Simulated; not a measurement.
# Gap series from Mg(0001) / 3.5 Å vacuum / Mg(0001), part 2 of 2

Wanted: the decay constant and apparent barrier from a series of gaps about Mg(0001) / 3.5 Å vacuum / Mg(0001).

unnamed code; plane-wave DFT, PBE, PAW files; density and current solved under bias between two reservoirs (Landauer), atoms on ideal sites.

So far, voltage drop at 0.25 V (V): step 2 (gap of 3.5 Å) 0.0871; step 3 (another cell, gap 4.5 A, plane to plane) 0.200.

### 4. Gap of 5.5 Å, plane to plane

The gap changes to 5.5 Å.

The cell differs from the one that the last finished run ended in (c 65.393 → 66.393 Å).

Contents of input.yaml:

```yaml
crystal:
  lattice:
    - [3.20927, 0.0, 0.0]
    - [-1.604635, 2.7793093476, 0.0]
    - [0.0, 0.0, 66.39297]
  atoms:
    - { symbol: Mg, position: [0.3333333333, 0.6666666667, 0.1054328493] }
    - { symbol: Mg, position: [0.6666666667, 0.3333333333, 0.1446714163] }
    - { symbol: Mg, position: [0.3333333333, 0.6666666667, 0.1839099832] }
    - { symbol: Mg, position: [0.6666666667, 0.3333333333, 0.2231485502] }
    - { symbol: Mg, position: [0.3333333333, 0.6666666667, 0.2623871172] }
    - { symbol: Mg, position: [0.6666666667, 0.3333333333, 0.3016256842] }
    - { symbol: Mg, position: [0.3333333333, 0.6666666667, 0.3408642511] }
    - { symbol: Mg, position: [0.6666666667, 0.3333333333, 0.3801028181] }
    - { symbol: Mg, position: [0.3333333333, 0.6666666667, 0.4193413851] }
    - { symbol: Mg, position: [0.6666666667, 0.3333333333, 0.4585799521] }
    - { symbol: Mg, position: [0.6666666667, 0.3333333333, 0.5414200479] }
    - { symbol: Mg, position: [0.3333333333, 0.6666666667, 0.5806586149] }
    - { symbol: Mg, position: [0.6666666667, 0.3333333333, 0.6198971819] }
    - { symbol: Mg, position: [0.3333333333, 0.6666666667, 0.6591357489] }
    - { symbol: Mg, position: [0.6666666667, 0.3333333333, 0.6983743158] }
    - { symbol: Mg, position: [0.3333333333, 0.6666666667, 0.7376128828] }
    - { symbol: Mg, position: [0.6666666667, 0.3333333333, 0.7768514498] }
    - { symbol: Mg, position: [0.3333333333, 0.6666666667, 0.8160900168] }
    - { symbol: Mg, position: [0.6666666667, 0.3333333333, 0.8553285837] }
    - { symbol: Mg, position: [0.3333333333, 0.6666666667, 0.8945671507] }
kpoints:
  mp_grid: { grid: [7, 7, 1] }
hamiltonian:
  xc: pbe
scf:
  occupations: { method: fermi_dirac, width: 0.1 }
  max_iter: 80
output:
  current_voltage:
    leads: [[4, 6], [14, 16]]
    bias: [0.25, 0.5, 1.0]
    kmesh: [16, 16]
    de: 0.036
    electrode_ends: [9, 10]
  write_potential: true
  write_density: true
  volumetric_format: npy
```

Command:

```console
> dft run input.yaml --threads 8 --pin off --max-ram 14336MiB --backend cpu --events-out ev --progress --plain --runs-dir out
```

Numbers of over 12 decimals in the logs are rounded to 6 here.

Output:

```text
[...]
Crystal: 20 atoms, lattice volume = 592.196 Å³
Basis set: ecut = 420 eV, 11765 PW (Γ)
Bands: 120, of which v1, the nominal top of the filled ones, is band 100 counted from 1 (99 counted from 0)
Symmetry: 12 space group operations
[...]
k-points: 8 of 49 (time reversal used)
[...]
k-point 7: bands = [... 96 lower, 4.0052, 4.0061, 4.0084, 4.0207, 4.0373, 4.0448, 4.1509, 4.1518, ... 16 higher]
--- Current–voltage curve ---
[...]
electrodes : end at 30.45 and 35.95 Å
  density    : 162 bands, filled at a thermal energy of 1.000e-1 eV; current at 300 K
[...]
+1     3.3188e-6           3.2389e-6            3.3184e-6      4.2668e-10     +0.957           1.95e-2           41.4   5
  At 0 V the conductance is 3.9695e-6 S, 4.4504e13 S/m².
[key lines of the parts left out:]
SCF converged after 7 iterations
Free energy (F): -38475.077948 eV
Fermi energy:    3.665785 eV
```

The job ended after 2.7 min (8 threads of Arm Neoverse V1, shared host; peak memory 3.3 GiB; 17 min of CPU time).

This step gave:

```
free energy                               : -38475.0779 eV
energy at zero smearing                   : -38474.9316 eV
Fermi energy                              : 3.666 eV
conductance at 0 V                        : 4.45e13 S/m²
conductance at 0 V per cell               : 0.05123 G₀
current at 0.25 V                         : 8.99e-7 A
voltage drop at 0.25 V                    : 0.2390 V
current at 0.5 V                          : 1.57e-6 A
voltage drop at 0.5 V                     : 0.4793 V
current at 1 V                            : 3.32e-6 A
voltage drop at 1 V                       : 0.9572 V
I/V at the lowest positive bias, per cell : 0.04643 G₀
```

Cell area 8.920 Å². The current through one cell, I by bias:

```tsv
bias (V)	current through one cell, I (μA)
0.000	0
0.250	0.899
0.500	1.57
1.000	3.32
```

I/V at 0.25 V is 0.04643 G0 per cell, against 0.2105 at 4.5 Å.

### 5. Gap of 6.5 Å, plane to plane

The gap changes to 6.5 Å.

The cell differs from the one that the last finished run ended in (c 66.393 → 67.393 Å).

Contents of input.yaml:

```yaml
crystal:
  lattice:
    - [3.20927, 0.0, 0.0]
    - [-1.604635, 2.7793093476, 0.0]
    - [0.0, 0.0, 67.39297]
  atoms:
    - { symbol: Mg, position: [0.3333333333, 0.6666666667, 0.1038684005] }
    - { symbol: Mg, position: [0.6666666667, 0.3333333333, 0.1425247322] }
    - { symbol: Mg, position: [0.3333333333, 0.6666666667, 0.1811810638] }
    - { symbol: Mg, position: [0.6666666667, 0.3333333333, 0.2198373955] }
    - { symbol: Mg, position: [0.3333333333, 0.6666666667, 0.2584937272] }
    - { symbol: Mg, position: [0.6666666667, 0.3333333333, 0.2971500588] }
    - { symbol: Mg, position: [0.3333333333, 0.6666666667, 0.3358063905] }
    - { symbol: Mg, position: [0.6666666667, 0.3333333333, 0.3744627222] }
    - { symbol: Mg, position: [0.3333333333, 0.6666666667, 0.4131190538] }
    - { symbol: Mg, position: [0.6666666667, 0.3333333333, 0.4517753855] }
    - { symbol: Mg, position: [0.6666666667, 0.3333333333, 0.5482246145] }
    - { symbol: Mg, position: [0.3333333333, 0.6666666667, 0.5868809462] }
    - { symbol: Mg, position: [0.6666666667, 0.3333333333, 0.6255372778] }
    - { symbol: Mg, position: [0.3333333333, 0.6666666667, 0.6641936095] }
    - { symbol: Mg, position: [0.6666666667, 0.3333333333, 0.7028499412] }
    - { symbol: Mg, position: [0.3333333333, 0.6666666667, 0.7415062728] }
    - { symbol: Mg, position: [0.6666666667, 0.3333333333, 0.7801626045] }
    - { symbol: Mg, position: [0.3333333333, 0.6666666667, 0.8188189362] }
    - { symbol: Mg, position: [0.6666666667, 0.3333333333, 0.8574752678] }
    - { symbol: Mg, position: [0.3333333333, 0.6666666667, 0.8961315995] }
kpoints:
  mp_grid: { grid: [7, 7, 1] }
hamiltonian:
  xc: pbe
scf:
  occupations: { method: fermi_dirac, width: 0.1 }
  max_iter: 80
output:
  current_voltage:
    leads: [[4, 6], [14, 16]]
    bias: [0.25, 0.5, 1.0]
    kmesh: [16, 16]
    de: 0.036
    electrode_ends: [9, 10]
  write_potential: true
  write_density: true
  volumetric_format: npy
```

Output:

```text
[...]
Crystal: 20 atoms, lattice volume = 601.115 Å³
Basis set: ecut = 420 eV, 11913 PW (Γ)
Bands: 120, of which v1, the nominal top of the filled ones, is band 100 counted from 1 (99 counted from 0)
Symmetry: 12 space group operations
[...]
k-points: 8 of 49 (time reversal used)
[...]
k-point 2: bands = [... 96 lower, 2.0505, 2.0652, 2.9409, 2.9733, 3.5992, 3.6436, 4.6751, 4.7350, ... 16 higher]
  k-point 7: bands = [... 96 lower, 3.9005, 3.9006, 3.9076, 3.9111, 3.9336, 3.9356, 4.0458, 4.0461, ... 16 higher]
--- Current–voltage curve ---
[...]
electrodes : end at 30.45 and 36.95 Å
  density    : 163 bands, filled at a thermal energy of 1.000e-1 eV; current at 300 K
[...]
At 0 V the conductance is 6.7853e-7 S, 7.6072e12 S/m².
[key lines of the parts left out:]
SCF converged after 6 iterations
Free energy (F): -38475.058901 eV
Fermi energy:    3.560995 eV
```

It took 2.7 min on 8 threads; peak memory 3.4 GiB; 17 min of CPU time.

This step gave:

```
free energy                               : -38475.0589 eV
energy at zero smearing                   : -38474.9118 eV
Fermi energy                              : 3.561 eV
conductance at 0 V                        : 7.61e12 S/m²
conductance at 0 V per cell               : 0.008757 G₀
current at 0.25 V                         : 1.58e-7 A
voltage drop at 0.25 V                    : 0.2474 V
current at 0.5 V                          : 2.89e-7 A
voltage drop at 0.5 V                     : 0.4949 V
current at 1 V                            : 6.12e-7 A
voltage drop at 1 V                       : 0.9897 V
I/V at the lowest positive bias, per cell : 0.008173 G₀
```

Cell area 8.920 Å². Current through one cell, I against bias:

```tsv
bias (V)	current through one cell, I (μA)
0.000	0
0.250	0.158
0.500	0.289
1.000	0.612
```

I/V at 0.25 V is 0.008173 G0 per cell, against 0.04643 at 5.5 Å.

By hand for the two widest gaps: β = ln(0.0464/0.00817) / (6.5 − 5.5) Å = 1.74 Å⁻¹, and ħ²β²/8m = 0.9525 eV Å² × β² = 2.87 eV.

### 6. Cost and result by level

Times are for 8 threads of Arm Neoverse V1, shared host. Results by setting:

```tsv
no.	gap (A, plane to plane)	I/V at the lowest positive bias, per cell (G₀)	current at 0.25 V (A)	current at 0.5 V (A)	time	memory (GiB)
1	3.5	0.6163	1.19e-5	2.21e-5	2.6 min	3.4
2	4.5	0.2105	4.08e-6	6.95e-6	2.7 min	3.3
3	5.5	0.04643	8.99e-7	1.57e-6	2.7 min	3.3
4	6.5	0.008173	1.58e-7	2.89e-7	2.7 min	3.4
```

The runs together. Table of transmission per spin at 0 V, zone mean by energy, zero at the Fermi level:

```tsv
energy (eV)	3.5	4.5	5.5	6.5
-0.288	0.590	0.186	0.0364	0.00567
-0.252	0.561	0.189	0.0379	0.00598
-0.216	0.591	0.199	0.0400	0.00637
-0.180	0.602	0.206	0.0420	0.00676
-0.144	0.612	0.214	0.0442	0.00719
-0.108	0.623	0.220	0.0461	0.00760
-0.072	0.630	0.227	0.0481	0.00801
-0.036	0.634	0.231	0.0496	0.00837
0.000	0.637	0.232	0.0505	0.00867
0.036	0.693	0.247	0.0533	0.00919
0.072	0.718	0.259	0.0561	0.00973
0.108	0.689	0.254	0.0566	0.0101
0.144	0.668	0.252	0.0576	0.0104
0.180	0.726	0.268	0.0595	0.0109
0.216	0.681	0.255	0.0646	0.0114
0.252	0.691	0.267	0.0714	0.0123
0.288	0.683	0.274	0.0650	0.0125
```

### 7. Summary of results

```yaml
i_v_at_0p25_v_gap_3p5_a: 0.6163 G0 per cell
i_v_at_0p25_v_gap_4p5_a: 0.2105 G0 per cell
i_v_at_0p25_v_gap_5p5_a: 0.04643 G0 per cell
i_v_at_0p25_v_gap_6p5_a: 0.008173 G0 per cell
decay_constant_beta_over_all_gaps: 1.45 Å⁻¹
decay_constant_beta_between_the_two_widest_gaps: 1.74 Å⁻¹
apparent_barrier_2beta_2_8m_from_the_widest_gaps: 2.87 eV
```

Between the two widest gaps the current (at 0.25 V) falls by a factor of 5.7 per ångström (β = 1.7 Å⁻¹), an apparent barrier of 2.9 eV. The gaps are counted from plane to plane of nuclei. Over all gaps β is 1.4 Å⁻¹, lower, since the current saturates towards contact (0.62 G0 per cell at 3.5 Å). An apparent barrier under the work function is expected while the two surface potentials overlap. At 1 V the share of the bias that falls between the cuts in the two leads rises from 41 % at 3.5 Å to 99.0 % at 6.5 Å. On every other k-point the current at 4.5 Å differs by up to 13 % (at 0.25 V), so the mesh isn't converged.

[Logs are printed without paths, hosts, clocks, repeated set-up lines and the standing remarks that a program may print on its own settings, such as how far it seeks lower states.]

[Hosts, paths, dates, database ids (printed as entryN), source tags and the programs' standing remarks are cut or masked in the printed files.]
